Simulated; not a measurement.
## 1T-HfS2 bilayer, AA: dipole of the cell against applied field, fitted and tested on a withheld row

System: 1T-HfS2 bilayer, AA, 4 S and 2 Hf in the cell. Cell as run: a = 3.612, b = 3.612, c = 26.709 Å, angles 90.0, 90.0, 120.0°, 6 atoms. From the study “1T-HfS2 bilayer (AA) in a perpendicular field”.

Method: plane-wave DFT, PBE-D3(BJ), built-in PAW; response to a field along the normal, atoms held. The program's warnings: xc potential rough in thin density. Semilocal functionals give gaps that are too small, and excitons are not included. Spin-orbit coupling is left out, which matters for the bands of elements this heavy.

The table, with one value held back:

```csv
applied field (V/Å),dipole of the cell (e·Å)
-0.4,?
-0.3,-0.1777
-0.2,-0.1184
-0.1,-0.0592
-0.05,-0.0296
0,0.0000
0.05,0.0296
0.1,0.0592
0.2,0.1184
0.3,0.1777
0.4,0.2371
```

Choose a law, fit it, and give the withheld dipole of the cell (applied field = -0.4 V/Å).

**Law.** In a weak field the induced dipole is proportional to the field, so the points should lie on a straight line whose intercept is the permanent dipole. In symbols, p = c0 + c1 F, with dipole of the cell in e·Å.

**Fit.** Least squares on 10 rows: the means are 0.04 for F and 0.02371 for the value; the sums about the means are Sxx = 0.429 and Sxy = 0.254136. So c1 = Sxy/Sxx = 0.592392 and c0 = 0.02371 − c1 × 0.04 = 1.4336e-5.

```csv
applied field (V/Å),computed,fit,computed − fit
-0.3,-0.1777,-0.17770,0.00000
-0.2,-0.1184,-0.11846,0.00006
-0.1,-0.0592,-0.05922,0.00002
-0.05,-0.0296,-0.02961,0.00001
0,0.0000,0.00001,-0.00001
0.05,0.0296,0.02963,-0.00003
0.1,0.0592,0.05925,-0.00005
0.2,0.1184,0.11849,-0.00009
0.3,0.1777,0.17773,-0.00003
0.4,0.2371,0.23697,0.00013
```

The slope, 0.592 e Å²/V, is the response of the cell; times 14.40 eV Å it is a polarisability volume α of 8.53 Å³. Over the cell's area of 11.3 Å², 4πα/A = 9.49 Å, which in a slab model is d (1 − 1/ε).

**Prediction.** At applied field = -0.4 V/Å the law predicts -0.23694 e·Å. The computed value is -0.2371 e·Å, 0.00016 below the prediction (0.1 % of it). The row lies beyond the fitted rows, so this is an extrapolation. The miss is 2.7 times the rms residual of the fit, 0.00006.

Measured cost of this study's runs, whether or not they are used above (PBE-D3(BJ), HfS2, 6 atoms, k-mesh 18×18×1, cutoff 420 eV), all on 4 threads of Intel Xeon at 2.70GHz, shared host:

| run | runs | wall time |
| --- | --- | --- |
| SCF, bands and DOS | 1 | 29 s |
| SCF and bands | 10 | 26 to 38 s each |

[Logs are printed without paths, hosts, clocks, repeated set-up lines and the standing remarks that a program may print on its own settings, such as how far it seeks lower states.]

[Hosts, paths, dates, database ids (printed as entryN), source tags and the programs' standing remarks are cut or masked in the printed files.]

[Maps of the electrostatic potential energy from the program leave out the sawtooth potential of an applied field or a dipole correction, so their vacuum need not be flat; planar profiles and work functions include it.]
